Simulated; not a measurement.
# Quasiparticle gap of Ge7F2 (fluorine-terminated (110) film, 7 layers)

Aim: the quasiparticle gap of Ge7F2 (fluorine-terminated (110) film, 7 layers), starting from PBEsol.

Calculated with an electronic-structure code; PBEsol, then G0W0 on it, plane waves, PAW.

## (1) The structure

The cell holds 18 atoms: 14 Ge and 4 F. Its edges and angles: a = 4.001 Å, b = 5.658 Å, c = 56.700 Å, α = 90.0°, β = 90.0°, γ = 90.0°. It derives from Ge. Vacuum lies along c.

The start is a generated structure, not a measured one. The Coulomb interaction is cut off across the vacuum.

## (2) Relaxation

A relaxation at this level of theory: leftover forces would pass straight into the levels.

This step: DFT, PBEsol, plane waves, PAW; PAW set soft_1.

Contents of input.yaml:

```yaml
crystal:
  lattice:
    - [4.000810168, 0.0, 0.0]
    - [0.0, 5.658, 0.0]
    - [0.0, 0.0, 56.7]
  atoms:
    - { symbol: Ge, position: [0.0, 0.0, 0.394158461] }
    - { symbol: Ge, position: [0.0, 0.75, 0.4294389738] }
    - { symbol: Ge, position: [0.5, 0.5, 0.4294389738] }
    - { symbol: Ge, position: [0.5, 0.25, 0.394158461] }
    - { symbol: Ge, position: [0.0, 0.0, 0.4647194873] }
    - { symbol: Ge, position: [0.0, 0.75, 0.5] }
    - { symbol: Ge, position: [0.5, 0.5, 0.5] }
    - { symbol: Ge, position: [0.5, 0.25, 0.4647194873] }
    - { symbol: Ge, position: [0.0, 0.0, 0.5352805127] }
    - { symbol: Ge, position: [0.0, 0.75, 0.5705610262] }
    - { symbol: Ge, position: [0.5, 0.5, 0.5705610262] }
    - { symbol: Ge, position: [0.5, 0.25, 0.5352805127] }
    - { symbol: Ge, position: [0.0, 0.0, 0.605841539] }
    - { symbol: Ge, position: [0.5, 0.25, 0.605841539] }
    - { symbol: F, position: [0.0, 0.827601046, 0.369829167] }
    - { symbol: F, position: [0.5, 0.422398954, 0.369829167] }
    - { symbol: F, position: [0.0, 0.827601046, 0.630170833] }
    - { symbol: F, position: [0.5, 0.422398954, 0.630170833] }
  periodic: [true, true, false]
kpoints:
  mp_grid: { grid: [6, 4, 1] }
hamiltonian:
  xc: pbesol
  pseudopotentials: { kind: paw, paw: { folder: soft_1 }, xc_functional: pbe }
scf:
  occupations: { method: fermi_dirac, width: 0.02 }
relax:
  f_tol: 0.02
  max_steps: 100
```

Command:

```bash
$ dft run input.yaml --threads 3 --pin off --max-ram 92160MiB --backend cuda --events-out ev --progress --plain --runs-dir out --devices 1 --max-vram 13GiB
```

Numbers of over 12 decimals in the logs are rounded to 6 here.

Log:

```text
GPUs: using 1 of 1 available (devices: 1).
Engine: dft, x86_64-unknown-linux-gnu
Pseudopotentials: kind: paw
Pseudopotential: Ge, paw, valence charge 14, recommended cutoff 420 eV (normal), soft_1/Ge.paw
Pseudopotential: F, paw, valence charge 7, recommended cutoff 420 eV (normal), soft_1/F.paw
Functional definition: PBEsol
  exchange = pbesol_x
  correlation = pbesol_c
device memory: the entry about to start is reckoned to put 8.0 GiB on a device that reports 40.6 GiB free (of which the cap on the GPU budget leaves the run 13.0 GiB)
GPU FFT provider: cuFFT
GPU libraries: cuBLAS 13.8.2, cuFFT 12.4.0, cuSOLVER 12.3.4
Crystal: 18 atoms, lattice volume = 1283.494 Å³
Basis set: ecut = 420 eV, 25263 PW (Γ), exchange–correlation on 54×80×768 points (8 copies of the dense FFT grid, shifted against one another)
Bands: 135, of which v1, the nominal top of the filled ones, is band 112 counted from 1 (111 counted from 0)
Symmetry: 8 space group operations
Space group: Pmma (ITA 51), of the structure as read, at distance tolerance 1.1e-4 Å
k-points: 12 of 24
Non-local potential: Ge, projectors of the file, l = 0: 2, l = 1: 2, l = 2: 3, l = 3: 1
Non-local potential: F, projectors of the file, l = 0: 2, l = 1: 2, l = 2: 1
PAW form: soft (Blöchl's): semilocal exchange-correlation on the pseudo side does not see the compensation charge
PAW frozen core: Ge, regenerated for the run's functional, and the local potential with it (the file was generated under x = pbe(κ = 0.804, μ = 0.219515), c = pbe(β = 0.066725))
PAW frozen core: F, regenerated for the run's functional, and the local potential with it (the file was generated under x = pbe(κ = 0.804, μ = 0.219515), c = pbe(β = 0.066725))
PAW one-centre angular grid: Ge, 590 points (default); XC on 64 Gauss nodes
PAW one-centre angular grid: F, 110 points (default); XC on 64 Gauss nodes
Initial density: superposition of atomic densities (neutral atoms: chi_scale 0, normalization atom)
Initial wavefunctions: pseudopotential atomic-orbital guess
GPU buffer pool allocated for 414720 grid points (all kernels)
GPU transforms: local potential and band sums: pruned to the plane-wave sphere, on 27×40×384
Functional: x = pbesol(κ = 0.804, μ = 0.123457), c = pbesol(β = 0.046)
SCF iter   1: F=—  HF=-62752.861114 eV  |F-HF|=—  |Δ(HF+E_count)|=         —  Δρ=3.22e-2  dr2=1.22e1  ethr=3.10e-3  ⟨swp⟩=8.8  Hψ=7721  notcnv=0  defer=87
preconditioner: auto → Resta (q_TF=auto, 2.040 Å⁻¹)  ε∞=1.5  [insulator: Δε(μ)=0.265 eV  Ē_g=21.825 eV  σ=0.020 eV  W_gap=1.00  n_scr=196 (ndim 8)  ℏωp=15.5 eV  f_vac=0.702  D(μ)=0.01/eV (n_scr^D=0)  ε∞_Penn≈1.5  vacuum switching on, ρ_ref=3.5e-2 e/Å³]
SCF iter   2: F=—  HF=-62751.117735 eV  |F-HF|=—  |Δ(HF+E_count)|=    1.74e0  Δρ=2.40e-2  dr2=7.86e0  ethr=3.10e-3  ⟨swp⟩=3.8  Hψ=2814  notcnv=0  defer=203
preconditioner: auto → LDOS  [insulator: Δε(μ)=0.109 eV  Ē_g=21.571 eV  σ=0.020 eV  W_gap=0.88  n_scr=196 (ndim 8)  ℏωp=15.5 eV  f_vac=0.705  D(μ)=0.79/eV (n_scr^D=6)  ε∞_Penn≈1.5  β→1.0]
SCF iter   3: F=—  HF=-62750.118338 eV  |F-HF|=—  |Δ(HF+E_count)|=   9.99e-1  Δρ=5.53e-3  dr2=1.13e0  ethr=3.10e-3  ⟨swp⟩=3.2  Hψ=2390  notcnv=0  defer=191
SCF iter   4: F=—  HF=-62750.132604 eV  |F-HF|=—  |Δ(HF+E_count)|=   1.43e-2  Δρ=3.82e-3  dr2=1.09e0  ethr=5.06e-4  ⟨swp⟩=3.8  Hψ=2532  notcnv=0  defer=201
SCF iter   5: F=—  HF=-62750.004236 eV  |F-HF|=—  |Δ(HF+E_count)|=   1.28e-1  Δρ=1.29e-3  dr2=1.44e-1  ethr=4.87e-4  ⟨swp⟩=3.2  Hψ=2233  notcnv=0  defer=188
SCF iter   6: F=—  HF=-62749.983360 eV  |F-HF|=—  |Δ(HF+E_count)|=   2.09e-2  Δρ=3.41e-4  dr2=9.21e-3  ethr=6.44e-5  ⟨swp⟩=3.8  Hψ=2211  notcnv=0  defer=189
SCF iter   7: F=—  HF=-62749.983305 eV  |F-HF|=—  |Δ(HF+E_count)|=   5.46e-5  Δρ=1.83e-4  dr2=3.45e-4  ethr=4.11e-6  ⟨swp⟩=2.2  Hψ=2102  notcnv=0  defer=189
SCF iter   8: F=—  HF=-62749.983379 eV  |F-HF|=—  |Δ(HF+E_count)|=   7.41e-5  Δρ=6.10e-5  dr2=3.49e-5  ethr=1.54e-7  ⟨swp⟩=3.0  Hψ=3130  notcnv=0  defer=189
SCF iter   9: F=-62749.983381 eV  HF=-62749.983382 eV  |F-HF|=1.28e-6  |Δ(HF+E_count)|=   2.44e-6  Δρ=1.05e-5  dr2=1.96e-6  ethr=4.46e-9  ⟨swp⟩=6.0  Hψ=6613  notcnv=0
SCF 1 converged in 9 iterations: F = -62749.983381 eV  dr2 = 1.96e-6
  greatest PAW one-centre occupation: 0.999 electrons in one spin orbital (limit 2), on the Ge atom at site 12 (counted from 0), in its partial waves of l = 2
relax step   1: F+E_penalty+E_count = -62749.98338057 eV  Δ(F+E_penalty+E_count) = +0.000e0 eV  max|allowed force component| = 1.310e0 eV/Å  Δτ_max = 0.0000 Å  (9 SCF iters, dr2 threshold 1.00e-5 eV, accepted)
[...]
relax step   2: F+E_penalty+E_count = -62750.11514474 eV  Δ(F+E_penalty+E_count) = -1.318e-1 eV  max|allowed force component| = 5.640e-1 eV/Å  Δτ_max = 0.1404 Å  (6 SCF iters, dr2 threshold 1.00e-4 eV, accepted)
[...]
relax step   3: F+E_penalty+E_count = -62750.13684346 eV  Δ(F+E_penalty+E_count) = -2.170e-2 eV  max|allowed force component| = 3.566e-1 eV/Å  Δτ_max = 0.1943 Å  (7 SCF iters, dr2 threshold 1.99e-5 eV, accepted)
[...]
relax step   4: F+E_penalty+E_count = -62750.16817330 eV  Δ(F+E_penalty+E_count) = -3.133e-2 eV  max|allowed force component| = 4.244e-2 eV/Å  Δτ_max = 0.0757 Å  (6 SCF iters, dr2 threshold 2.36e-5 eV, accepted)
[...]
relax step   5: F+E_penalty+E_count = -62750.16870541 eV  Δ(F+E_penalty+E_count) = -5.321e-4 eV  max|allowed force component| = 3.411e-3 eV/Å  Δτ_max = 0.0106 Å  (7 SCF iters, accepted)
SCF converged after 7 iterations
Free energy (F): -62750.168705 eV
Harris-Foulkes:  -62750.168705 eV  (|F-HF|=1.64e-8)
Internal energy: -62750.168703 eV  (E = F + TS)
E sigma→0 (E₀):  -62750.168704 eV
Entropy (-TS):   -0.000003 eV (-0.000 meV/atom)
Fermi energy:    -6.544591 eV
--- Per-component energies (eV) ---
  E_band       = -5563.416024
  E_kinetic    = 2084.859456
  E_local      = -1815990.431885  (includes V_loc(G=0)·N_el)
  E_nonlocal   = 3427.360844
  E_hartree    = 905298.131265
  E_xc         = -1294.567427
  E_vxc        = -1298.315215  (∫ρ·V_xc dr)
  E_paw        = -28411.101009  (= ΣΔE_a)
  E_vpaw       = -4383.160868  (= ΣTr[D̂ρ^β])
  E_aug_tail   = 0.003060  (compensation charges beyond the density's cutoff)
  E_ewald      = 872122.556095
  E_core_change = 13.020900  (= ΣΔE_core)
  E_smearing   = -0.000003  (= −TS)
  E_closure    = 0.000000  (closes the sum)
  Σ components = -62750.168705   (vs F -62750.168705, Δ=0.00e0)
--- Forces (eV/Å), atoms counted from 1 ---
  atom   1  Ge    -0.00000000     0.00301352    -0.00179389
  atom   2  Ge    -0.00000000    -0.00069638    -0.00042534
  atom   3  Ge     0.00000000     0.00069638    -0.00042534
  atom   4  Ge     0.00000000    -0.00301352    -0.00179389
  atom   5  Ge    -0.00000000     0.00029856    -0.00106139
  atom   6  Ge     0.00000000    -0.00034106     0.00000000
  atom   7  Ge    -0.00000000     0.00034106    -0.00000000
  atom   8  Ge     0.00000000    -0.00029856    -0.00106139
  atom   9  Ge    -0.00000000     0.00029856     0.00106139
  atom  10  Ge    -0.00000000    -0.00069638     0.00042534
  atom  11  Ge     0.00000000     0.00069638     0.00042534
  atom  12  Ge     0.00000000    -0.00029856     0.00106139
  atom  13  Ge    -0.00000000     0.00301352     0.00179389
  atom  14  Ge     0.00000000    -0.00301352     0.00179389
  atom  15  F     -0.00000000     0.00069070     0.00341053
  atom  16  F      0.00000000    -0.00069070     0.00341053
  atom  17  F     -0.00000000     0.00069070    -0.00341053
  atom  18  F      0.00000000    -0.00069070    -0.00341053
  max |Σ_I F_I| component: 1.73e-18 eV/Å
--- Relaxed structure (5 steps of the walk, 5 accepted, 0 SCFs on fresh bases) ---
  F+E_penalty+E_count = -62750.16870541 eV   max|allowed force component| = 3.411e-3 eV/Å
  cell:  # Å, volume = 1283.4943 Å³
    - [4.000810168, 0.0, 0.0]
    - [0.0, 5.658, 0.0]
    - [0.0, 0.0, 56.7]
  atoms:
    - { symbol: Ge, position: [0, 0.00339289, 0.394056] }
    - { symbol: Ge, position: [0, 0.750232, 0.429336] }
    - { symbol: Ge, position: [0.500000, 0.499768, 0.429336] }
    - { symbol: Ge, position: [0.500000, 0.246607, 0.394056] }
    - { symbol: Ge, position: [0, 9.715685654311393e-5, 0.464667] }
    - { symbol: Ge, position: [0, 0.750023, 0.5] }
    - { symbol: Ge, position: [0.500000, 0.499977, 0.5] }
    - { symbol: Ge, position: [0.500000, 0.249903, 0.464667] }
    - { symbol: Ge, position: [0, 9.715685654311393e-5, 0.535333] }
    - { symbol: Ge, position: [0, 0.750232, 0.570664] }
    - { symbol: Ge, position: [0.500000, 0.499768, 0.570664] }
    - { symbol: Ge, position: [0.500000, 0.249903, 0.535333] }
    - { symbol: Ge, position: [0, 0.00339289, 0.605944] }
    - { symbol: Ge, position: [0.500000, 0.246607, 0.605944] }
    - { symbol: F, position: [2.6566661983834523e-19, 0.817970, 0.369491] }
    - { symbol: F, position: [0.500000, 0.432030, 0.369491] }
    - { symbol: F, position: [-2.6566661983834523e-19, 0.817970, 0.630509] }
    - { symbol: F, position: [0.500000, 0.432030, 0.630509] }
```

The job ended after 19 s (1 × NVIDIA H100 80GB HBM3 (shared by 6 runs) with 3 threads of AMD EPYC 7R13 (Zen 3), shared host; peak memory 1.2 GiB).

Relaxation path:

```
step  energy less that of the first step (eV)  largest force component (eV/Å)
   1                                   0.0000                          1.3098
   2                                  -0.1318                          0.5640
   3                                  -0.1535                          0.3566
   4                                  -0.1848                          0.0424
   5                                  -0.1853                          0.0034
```

The run keeps the 8 symmetry operations that it works with, so distortions that break them were not tested.

The atoms that moved most (Å):

```
atom     dx      dy      dz  length
 F15  0.000  -0.054  -0.019   0.058
 F17  0.000  -0.054   0.019   0.058
 F16  0.000   0.054  -0.019   0.058
 F18  0.000   0.054   0.019   0.058
Ge13  0.000   0.019   0.006   0.020
Ge14  0.000  -0.019   0.006   0.020
 Ge1  0.000   0.019  -0.006   0.020
 Ge4  0.000  -0.019  -0.006   0.020
```

(Part 1 of 2 ends here.)

[Paths, hosts, dates, memory and timing lines, banners, echoed tables and standing remarks are left out of the program output.]

[Logs are printed without paths, hosts, clocks, repeated set-up lines and the standing remarks that a program may print on its own settings, such as how far it seeks lower states.]

[Runs of the session that timed out or met a known fault of the program may be left out.]

[Cells called generated may have been cut or substituted from an entry of the Crystallography Open Database or the Materials Project.]

[Hosts, paths, dates, database ids (printed as entryN), source tags and the programs' standing remarks are cut or masked in the printed files.]
